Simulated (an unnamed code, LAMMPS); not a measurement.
# An extra electron or hole in amorphous 67HfO2-33GeO2 (mol %) (72 atoms), part 2 of 4

Does an extra electron or hole in amorphous 67HfO2-33GeO2 (mol %) (72 atoms) stay spread out, or do the atoms trap it?

unnamed code; Kohn-Sham DFT, revPBE, PAW (set soft_1), plane waves.

The cell: 16 Hf, 8 Ge and 48 O. The quench rate of 20 K/ps is orders of magnitude faster than experiment. The network of bonds at the start is that of the classical potential that made the cell. Sampling is at Γ alone, for a cell whose shortest periodic width is 10 Å. Spin–orbit coupling is left out.

So far. Step 2 (Single point at the start): The r.m.s. force at the start is 0.88 eV/Å. Step 3 (Relaxation): The relaxation converged after 13 steps, 4.42 eV below its start, with a largest force component of 0.030 eV/Å.

### Step 4. Single point at the relaxed geometry

The electronic structure is read at the final geometry, in a run of its own.

Contents of input.yaml:

```yaml
crystal:
  lattice:
    - [10.06961, 0.0, 0.0]
    - [0.0, 10.06961, 0.0]
    - [0.0, 0.0, 10.06961]
  atoms:
    - { symbol: Hf, position: [0.79123, 0.83502, 0.23266] }
    - { symbol: Hf, position: [0.50652, 0.62992, 0.71498] }
    - { symbol: Hf, position: [0.7711, 0.36788, 0.69998] }
    - { symbol: Hf, position: [0.28355, 0.89506, 0.86826] }
    - { symbol: Hf, position: [0.48573, 0.34218, 0.90256] }
    - { symbol: Hf, position: [0.85121, 0.19187, 0.36849] }
    [... 60 atom lines left out ...]
    - { symbol: O, position: [0.83267, 0.44504, 0.0181] }
    - { symbol: O, position: [0.6671, 0.26742, 0.36008] }
    - { symbol: O, position: [0.61414, 0.99011, 0.62716] }
    - { symbol: O, position: [0.8672, 0.23872, 0.5737] }
    - { symbol: O, position: [0.39811, 0.17589, 0.83407] }
    - { symbol: O, position: [0.66175, 0.75898, 0.79307] }
kpoints:
  mp_grid: { grid: [1, 1, 1] }
hamiltonian:
  xc: revpbe
  pseudopotentials: { kind: paw, paw: { folder: soft_1 } }
scf:
  occupations: { method: fixed }
output:
  forces: true
  stress: true
  populations: true
  dos:
    method: { smearing: { sigma: 0.1 } }
    de: 0.1
    projected: { site_lists: { Ge: [Ge], Hf: [Hf], O: [O] } }
  eigenvalues: true
  write_density: true
  write_potential: true
  volumetric_format: npy
```

Launch:

```console
$ dft run input.yaml --threads 4 --pin off --max-ram 8192MiB --backend cpu --events-out ev --progress --plain --runs-dir out
```

Numbers of over 12 decimals in the logs are rounded to 6 here.

The program printed:

```text
[...]
Crystal: 72 atoms, lattice volume = 1021.029 Å³
Basis set: ecut = 420 eV, 20005 PW (Γ), exchange–correlation on 144×144×144 points (8 copies of the dense FFT grid, shifted against one another)
Bands: 490, of which v1, the nominal top of the filled ones, is band 408 counted from 1 (407 counted from 0)
Symmetry: 1 space group operations
[...]
k-points: 1
[...]
SCF iter   1: F=—  HF=-313515.392284 eV  |F-HF|=—  |Δ(HF+E_count)|=         —  Δρ=1.28e-1  dr2=4.62e2  ethr=3.10e-3  ⟨swp⟩=5.0  Hψ=1416  notcnv=0  defer=78
[...]
SCF iter  16: F=-313462.275372 eV  HF=-313462.275372 eV  |F-HF|=1.57e-8  |Δ(HF+E_count)|=   2.61e-7  Δρ=2.26e-6  dr2=5.19e-8  ethr=1.23e-11  ⟨swp⟩=19.0  Hψ=4848  notcnv=0
SCF 1 converged in 16 iterations: F = -313462.275372 eV  dr2 = 5.19e-8
[...]
SCF converged after 16 iterations
Free energy (F): -313462.275372 eV
[...]
Internal energy: -313462.275372 eV  (E = F + TS)
E sigma→0 (E₀):  -313462.275372 eV
Fermi energy:    7.811921 eV
[...]
--- Forces (eV/Å), atoms counted from 1 ---
  atom   1  Hf     0.00465279     0.00935909     0.00924078
  atom   2  Hf    -0.00492939     0.02916220    -0.02103896
  atom   3  Hf     0.00158589    -0.00629889     0.00681402
  atom   4  Hf    -0.00172065    -0.01051685    -0.00455227
  atom   5  Hf    -0.00017923     0.00556054     0.02096939
  atom   6  Hf    -0.00333993    -0.00856365     0.00452573
  atom   7  Hf    -0.00577045    -0.02106058     0.01400431
  atom   8  Hf    -0.02142043    -0.00684438    -0.01172807
  atom   9  Hf    -0.00077865     0.01967844     0.00347534
  atom  10  Hf    -0.00544408     0.02259709    -0.00877054
  atom  11  Hf     0.00179579    -0.02047964    -0.00598787
  atom  12  Hf    -0.00255491    -0.01370961     0.00730864
  atom  13  Hf    -0.02710928    -0.01261676     0.00176282
  atom  14  Hf    -0.00052703    -0.00211464    -0.01203892
[...]
atom  71  O      0.00572879     0.00411353    -0.00245106
  atom  72  O     -0.00758450     0.00082731     0.00247651
  max |Σ_I F_I| component: 4.91e-5 eV/Å
--- Stress (GPa, compression-positive) ---
        2.878617      -0.286570      -0.584657
       -0.286570      -0.980863      -1.240243
       -0.584657      -1.240243       0.645083
  P = ⅓ Tr σ = 0.8476 GPa (8.476 kbar)
--- Band table (eV) ---
[...]
--- Löwdin populations: 72 sites ---
  site symbol       q [e]
     0     Hf     24.5208
     1     Hf     24.4885
     2     Hf     24.4916
[...]
71      O      6.6938
  spilling = 0.003652 (of n_electrons = 816.000000)
```

It took 29 s on 4 threads of Arm Neoverse V2, shared host; peak memory 1.7 GiB; 1.8 min of CPU time.

Read from the output:

| Property | Result |
| --- | --- |
| free energy | -313462.2754 eV |
| free energy per atom | -4353.6427 eV/atom |
| SCF cycles | 16 |
| pressure | 0.8476 GPa |
| r.m.s. force component | 0.00969 eV/Å |
| longest force | 0.0363 eV/Å |
| Fermi energy | 7.812 eV |
| gap (highest filled to lowest empty level) | 3.428 eV |
| spilling of the projection | 0.003652 |

Löwdin charges by element and coordination (they lack the spilled electrons, 0.041 e an atom on average):

```tsv
element	coordination	atoms	mean charge (e)	spread	least	most
Ge	all	8	1.45	0.0184	1.41	1.47
Ge	4	5	1.45	0.0132	1.43	1.47
Ge	5	3	1.43	0.0203	1.41	1.46
Hf	all	16	1.51	0.0316	1.46	1.56
Hf	5	4	1.53	0.0285	1.49	1.56
Hf	6	10	1.50	0.0287	1.46	1.56
Hf	7	2	1.49	0.0261	1.47	1.52
O	all	48	-0.681	0.0274	-0.739	-0.612
O	2	16	-0.665	0.0272	-0.705	-0.612
O	3	31	-0.689	0.0227	-0.739	-0.638
O	4	1	-0.728	0	-0.728	-0.728
```

States in the cell by windows of 1 eV, zero at the Fermi level; the larger projections on atomic orbitals stand beside the total:

```tsv
from (eV)	to (eV)	total	O p	Hf d	O s	Hf f
-18	-17	22.4	0.2	1.2	16.8	0.0
-17	-16	47.4	0.2	3.4	38.3	0.2
-16	-15	14.9	0.0	1.3	12.5	0.1
-15	-12	0.0	0.0	0.0	0.0	0.0
-12	-11	10.3	0.1	0.0	0.0	10.3
-11	-10	208.6	1.1	0.1	0.2	207.0
-10	-9	5.1	0.0	0.0	0.0	5.1
-9	-8	3.5	1.8	0.1	0.3	0.0
-8	-7	6.5	3.3	0.3	0.7	0.1
-7	-6	6.0	3.2	0.3	0.6	0.1
-6	-5	9.3	6.5	1.0	0.1	0.0
-5	-4	36.1	26.0	4.4	0.5	0.1
-4	-3	50.2	37.8	8.2	0.7	0.2
-3	-2	57.6	47.1	7.1	0.7	0.2
-2	-1	69.1	62.0	4.3	0.5	0.3
-1	0	49.0	46.0	1.6	0.2	0.2
0	1	0.7	0.7	0.0	0.0	0.0
1	3	0.0	0.0	0.0	0.0	0.0
3	4	4.0	0.6	1.6	0.5	0.0
4	5	25.6	3.5	16.4	1.1	0.0
```

With fixed occupations the program's Fermi level is the highest filled level; weight inside the gap is the broadening of levels at its edges.

Between -26 and -18 eV lie 91 more states.

The stored curve holds about 688 of the 816 electrons; the rest, give or take the few that broadening carries across the Fermi level, lie in deeper levels below its range.

The levels nearest the highest filled one (over half full), pooled over k-points and spins:

```tsv
level less the highest filled one (eV)	occupation
-0.392	2
-0.366	2
-0.274	2
-0.263	2
-0.229	2
0	2
3.43	0
3.85	0
4.18	0
4.22	0
4.41	0
4.49	0
```

Electrostatic potential energy in the ac plane at fractional y = 0.267, with atoms of Hf and Ge and O within 0.2 Å of it. With pseudopotentials it is smooth inside the atoms' cores, unlike the true potential.

Ten even steps from '0' (-28 eV) to '9' (14 eV), each cell a mean:
```
5878999999876556899999874333
8999999999874224789999987556
9999999999874224789999996348
9999999999876456889999981005
8999999999988778658988872005
8889899999999886002777777568
7775227999998885001665578887
7772003999988888436875678887
8885116999988889999877765788
9999889999998889999988710179
9999999999999999999999820279
9999999999889999999999975799
9999988999878999999999877889
5247877889888888986688654678
1004777788886557830037422467
2016877788752113620037522468
8788887667730220463478655689
9999987225730220488998865789
9999997436852113689999710289
9999999889886566799999600179
9999999999998874369999853578
7988999999999972049999986445
5744799999999985479999863333
4633799999988888899999863443
```
Columns run along a (10.1 Å; values clipped at the 3rd and 97th percentile), rows up along c (10.1 Å). Atoms in or near the plane, at fractional coordinates: Hf at (0.49, 0.28), Ge at (0.93, 0.01), O at (0.17, 0.67), O at (0.05, 0.38), O at (0.86, 0.19), O at (0.91, 0.83), O at (0.61, 0.73), O at (0.67, 0.36).

Valence density in the ac plane at fractional y = 0.267, with atoms of Hf and Ge and O within 0.2 Å of it. It is the smooth field of the valence electrons, not physical close to the nuclei.

Ten steps, logarithmic in the rise over the least value, from '0' (0 e/Å³) to '9' (32 e/Å³), each cell a mean:
```
1122100000001111000000002563
0000000000012332000000001221
0000000000123432000000013442
1000000000122221110000025663
1000000000111112332100125653
1001221000010013564211112332
1113553100000013665311111111
1124664100000012443211111100
0013553100000000111001233310
0001221000000000000001245521
0000000000110000000000245521
0000000001221000000000123310
1111000001232100000000011100
3442100001121100123321122111
5664111000111111246642244212
4553111111014653246642234212
2221112332137996234421122111
0000013443237996211111133210
0000012443114653100001256420
0000001221001122210001356520
0000000000000124431000234320
1122100000000134541000012221
2244210000000023431000013674
2344310000000011110000014896
```
Columns run along a (10.1 Å), rows up along c (10.1 Å). Atoms in or near the plane, at fractional coordinates: Hf at (0.49, 0.28), Ge at (0.93, 0.01), O at (0.17, 0.67), O at (0.05, 0.38), O at (0.86, 0.19), O at (0.91, 0.83), O at (0.61, 0.73), O at (0.67, 0.36).

Between filled and empty levels lie 3.43 eV (at Γ alone); a semilocal functional tends to put such gaps too low. In a disordered cell it changes from sample to sample, and tail or defect levels can set it. Mean Löwdin charges: Ge +1.45, Hf +1.51, O -0.68 e (they miss 0.37 % of the electrons, so they add up to more than the cell's charge). The largest share in the top eV of filled states is O p (95 % of the projected weight), and in the lowest eV of empty states Hf d (48 % of the projected weight).

### Step 5. An extra electron, atoms held

The electron count changes by one with the atoms held: a vertical process, on a uniform background, with spin and a narrow Fermi–Dirac smearing. Its energy against the neutral cell hangs on the program's zero of potential.

Contents of input.yaml:

```yaml
crystal:
  lattice:
    - [10.06961, 0.0, 0.0]
    - [0.0, 10.06961, 0.0]
    - [0.0, 0.0, 10.06961]
  atoms:
    [... the 72 atom lines of step 4 ...]
total_charge: -1
kpoints:
  mp_grid: { grid: [1, 1, 1] }
hamiltonian:
  xc: revpbe
  pseudopotentials: { kind: paw, paw: { folder: soft_1 } }
scf:
  occupations: { method: fermi_dirac, width: 0.01 }
  lower_state_search: "off"
output:
  forces: true
  stress: true
  populations: true
  dos:
    method: { smearing: { sigma: 0.08 } }
    de: 0.1
    projected: { site_lists: { Ge: [Ge], Hf: [Hf], O: [O] } }
  eigenvalues: true
  write_density: true
  write_potential: true
  volumetric_format: npy
magnetization:
  spin_polarized: true
  initial_magnetization: 1
```

The program printed:

```text
[...]
Crystal: 72 atoms, lattice volume = 1021.029 Å³
Basis set: ecut = 420 eV, 20005 PW (Γ), exchange–correlation on 144×144×144 points (8 copies of the dense FFT grid, shifted against one another)
Bands: 491, of which v1, the nominal top of the filled ones, is band 409 counted from 1 (408 counted from 0)
Symmetry: 1 space group operations
[...]
k-points: 1
[...]
Starting moments: Σ|m| = 1 μB on 72 of 72 sites
[...]
SCF iter   1: F=—  HF=-313499.767141 eV  |F-HF|=—  |Δ(HF+E_count)|=         —  Δρ=5.66e-2 (↑5.66e-2 ↓5.65e-2)  dr2=3.44e2  dr2_m=1.00e-1  M=1.000 μB ∫|m|=1.057 μB  β_m=1.00  ethr=3.10e-3  ⟨swp⟩=6.0  Hψ=3096  notcnv=0  defer=128
[...]
spin=Collinear: Resta preconditioning applied to the charge; magnetization (m = ρ↑ − ρ↓) channel mixes plain (no charge-response kernel on spin).
SCF iter   2: F=—  HF=-313468.371688 eV  |F-HF|=—  |Δ(HF+E_count)|=         —  Δρ=3.47e-2 (↑3.41e-2 ↓3.47e-2)  dr2=6.35e1  dr2_m=6.46e-2  M=0.113 μB ∫|m|=0.282 μB  β_m=0.30  ethr=3.10e-3  ⟨swp⟩=3.0  Hψ=1932  notcnv=0  defer=147
[...]
spin=Collinear: Kerker preconditioning applied to the charge; magnetization (m = ρ↑ − ρ↓) channel mixes plain (no charge-response kernel on spin).
SCF iter   3: F=—  HF=-313461.014632 eV  |F-HF|=—  |Δ(HF+E_count)|=    7.36e0  Δρ=2.42e-2 (↑2.39e-2 ↓2.42e-2)  dr2=3.83e1  dr2_m=3.32e-2  M=0.292 μB ∫|m|=0.388 μB  β_m=0.30  ethr=3.10e-3  ⟨swp⟩=2.0  Hψ=1437  notcnv=0  defer=147
[...]
SCF iter  11: F=—  HF=-313451.008200 eV  |F-HF|=—  |Δ(HF+E_count)|=   2.08e-2  Δρ=7.37e-4 (↑7.37e-4 ↓6.25e-4)  dr2=1.75e-2  dr2_m=1.26e-3  M=0.871 μB ∫|m|=0.960 μB  β_m=0.30  ethr=2.93e-6  ⟨swp⟩=3.0  Hψ=1665  notcnv=0  defer=151
[...]
spin-set hold released at iteration 11 (site moments contracting): the magnetisation degrees of freedom join the quasi-Newton model from the next iteration; the mixer history was flushed
SCF iter  12: F=—  HF=-313451.023298 eV  |F-HF|=—  |Δ(HF+E_count)|=   1.51e-2  Δρ=6.15e-4 (↑6.15e-4 ↓5.38e-4)  dr2=1.48e-2  dr2_m=8.90e-4  M=0.907 μB ∫|m|=1.005 μB  β_m=0.57  ethr=2.15e-6  ⟨swp⟩=2.0  Hψ=1261  notcnv=0  defer=151
[...]
SCF iter  21: F=-313451.049138 eV  HF=-313451.049138 eV  |F-HF|=6.05e-9  |Δ(HF+E_count)|=   1.16e-7  Δρ=7.73e-7 (↑7.73e-7 ↓7.34e-7)  dr2=2.16e-8  dr2_m=2.88e-10  M=0.980 μB ∫|m|=1.126 μB  ethr=6.80e-12  ⟨swp⟩=7.5  Hψ=7247  notcnv=0
SCF 1 converged in 21 iterations: F = -313451.049138 eV  dr2 = 2.16e-8
[...]
SCF converged after 21 iterations
Magnetization: 0.9800 μB (408.9900 up, 408.0100 down)
Absolute magnetization: 1.0896 μB (∫|ρ↑−ρ↓|, with the PAW one-centre terms)
[...]
Per-site moments (μB) at R_I (Å): [(0.00307624, 0.822775), (0.000843025, 0.800242), (0.00305262, 0.817493), (0.00879313, 0.816323), (0.00302837, 0.830956), [...]
Free energy (F): -313451.049138 eV
[...]
Internal energy: -313451.048018 eV  (E = F + TS)
E sigma→0 (E₀):  -313451.048578 eV
Entropy (-TS):   -0.001120 eV (-0.016 meV/atom)
Fermi energy:    11.257783 eV
[...]
--- Forces (eV/Å), atoms counted from 1 ---
  atom   1  Hf     0.07447391    -0.00378362     0.01766755
  atom   2  Hf     0.02215239     0.11202052    -0.04228262
  atom   3  Hf    -0.03850103     0.06805605    -0.04118706
  atom   4  Hf     0.09327623     0.02803614    -0.21203625
  atom   5  Hf     0.00230658    -0.02789982    -0.02723543
  atom   6  Hf     0.10558391    -0.05229363     0.13006264
  atom   7  Hf    -0.17740039     0.15730030    -0.07480237
  atom   8  Hf    -0.10306491    -0.18776040     0.03888529
  atom   9  Hf     0.06140403     0.10039640    -0.08092356
  atom  10  Hf     0.01704989    -0.13118148     0.11187827
  atom  11  Hf     0.01937032    -0.18102431    -0.10341028
  atom  12  Hf    -0.12426410    -0.07018497     0.05128446
  atom  13  Hf    -0.09045825     0.21942308    -0.03511140
  atom  14  Hf     0.00058482    -0.15293208     0.07716245
[...]
atom  71  O      0.01135133     0.17406771     0.09292398
  atom  72  O     -0.09033302    -0.18830179     0.17007721
  max |Σ_I F_I| component: 6.22e-5 eV/Å
--- Stress (GPa, compression-positive) ---
        3.205971      -0.425028      -0.464751
       -0.425028      -0.215779      -0.994840
       -0.464751      -0.994840       1.239966
  P = ⅓ Tr σ = 1.4101 GPa (14.101 kbar)
--- Band table (eV) ---
[...]
--- Löwdin populations: 72 sites ---
  site symbol       q [e]    m [muB]
     0     Hf     24.5455     0.0207
     1     Hf     24.5135     0.0160
     2     Hf     24.5223     0.0264
[...]
71      O      6.6986     0.0062
  spilling = 0.003680 (of n_electrons = 817.000000)
```

It took 69 s on 4 threads; peak memory 2.8 GiB; 4.5 min of CPU time.

An extra electron, atoms held: the energy stands 11.2 eV above that of the reference, with a moment of 0.98 μB.

The levels nearest the highest filled one (over half full), pooled over k-points and spins:

```tsv
level less the highest filled one (eV)	occupation
-3.65	1
-3.42	1
-3.42	1
0	0.99
0.0919	0.01
0.419	0
0.457	0
0.782	0
```

Spin density in the ac plane at fractional y = 0.267, with atoms of Hf and Ge and O within 0.2 Å of it.

Ten even steps from '_' (-0.70 × 1e-2 e/Å³) to '@' (1.94 × 1e-2 e/Å³), each cell a mean:
```
------::::::::::::::::::::::::----------------====------
------::::::::::::::::::::::--====--------------::::::::
::::::::::::::::::::::::::::--====----------::::--**==::
::::::::::::::::::::::::::::::--------------::::==@@**::
::----::::::::::::::::::::::::::::::::::::::::::::--::::
::::::::::::::::::::::::::::::::::..::::::::::::::::::::
::::::::::::::::::::------::::::::::::::::::::::::::::::
::::::::----::::::------------::::::::::::::::::::::::::
::::::::::--::::::--------------::::::::::::::::::::::::
::::::::::::::::::::----------------------::::::..::::::
::::::::::::::::::::::::----------------::::::::::::::::
::::::::::::::::::::::::::::--------::::::::::::::::::::
::::::::::::::::::::::::::::::::::::::::::::::::::::::::
::----::::::::::::::::::::::::::::::::::::::::::::::::::
--==--::::::::------::::::::::::::::::::::::::::::::::::
::::::::::::::----------::::::::::::--==--::------::::::
::::::::::::::::::------::----::::::::::::::------::::::
::::::::::::::::::::--::::--::::::::::::::::::::::::::::
::::::::::::::--::::::::::::::::::::::::::::::::----::::
::::::::::::::::::::::::::::::::::::::::::::::::--==--::
::::::::::::::::::::::::::::::::::::::::::::::::::::::::
::::::::::::::::::::::::::::::::----::::::::::----------
--::::::::::::::::::::::::::::::::::::::::----====--::--
--::::::::::::::::::::::::::::::::::::::::----====..__--
```
Columns run along a (10.1 Å), rows up along c (10.1 Å). Atoms in or near the plane, at fractional coordinates: Hf at (0.49, 0.28), Ge at (0.93, 0.01), O at (0.17, 0.67), O at (0.05, 0.38), O at (0.86, 0.19), O at (0.91, 0.83), O at (0.61, 0.73), O at (0.67, 0.36).

[end of part 2 of 4]

[Logs are printed without paths, hosts, clocks, repeated set-up lines and the standing remarks that a program may print on its own settings, such as how far it seeks lower states.]

[Hosts, paths, dates, database ids (printed as entryN), source tags and the programs' standing remarks are cut or masked in the printed files.]
